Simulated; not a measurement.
# Is the response still linear at 0.35 V/Å? F-SiSi-F chair monolayer

The dipole of a slab grows in proportion to a weak field along its normal. Does the weak-field slope carry to a strong field?

How it was computed: unnamed code, plane waves with PAW datasets (the program's set soft_2), r2SCAN-D4; atoms held at their relaxed places, 18 Å of vacuum, dipole correction, cell area 13.32 Å², 18×18 k-points, smearing 0.02585 eV. Without field the slab has a gap of 0.82 eV.

```
  run  field (V/Å)  dipole (e·Å)
run 1        −0.10      −0.02350
run 2         0.00       0.00000
run 3         0.10       0.02350
run 4         0.35             ?
```

**Question.** What value belongs in the row marked “?”, and how far can the other rows tell?

A least-squares line through the 3 rows shown has slope 0.235000 and intercept 0.000000; no row lies more than 0.00001 e·Å off it. A perfect conductor with that slope would be 180.95 × 0.23500 / 13.32 = 3.19 Å thick. At 0.35 it gives 0.235000 × 0.35 + 0.000000 = 0.08225 e·Å, beyond the rows fitted. Rounding and scatter of the rows alone allow about ±0.00002 e·Å there.

The run itself gives 0.08226 e·Å: a miss of +0.00001 e·Å. That is under 1 % of the induced dipole, so the response is still linear.

Caveats: Ions are held, so this is the electronic response. Of the series that stay linear within 1 %, this collection keeps about one in seven, and it keeps all that bend.

Wall times in the study that this comes from, which may hold more runs than are used here (SiF, 4 atoms), all on 4 threads of Intel Xeon Platinum 8488C (Sapphire Rapids), shared host:

| run | level | k-mesh | cutoff | runs | wall time |
| --- | --- | --- | --- | --- | --- |
| cell relaxation | r2SCAN-D4 | 12×12×1 | 500 eV | 1 | 36 s |
| SCF, bands and DOS | r2SCAN-D4 | 18×18×1 | 500 eV | 2 | 25 to 26 s each |
| SCF and bands | r2SCAN-D4 | 18×18×1 | 500 eV | 4 | 10 s each |
| SCF | LDA | 6×6×1 | 420 eV | 2 | 0.95 to 0.97 s each |
| SCF | PBE | 6×6×1 | 420 eV | 2 | 0.96 to 0.97 s each |
| SCF | r2SCAN | 6×6×1 | 500 eV | 2 | 2.6 s each |
| SCF | HSE06 | 6×6×1 | 420 eV | 2 | 18 to 19 s each |

[Logs are printed without paths, hosts, clocks, repeated set-up lines and the standing remarks that a program may print on its own settings, such as how far it seeks lower states.]
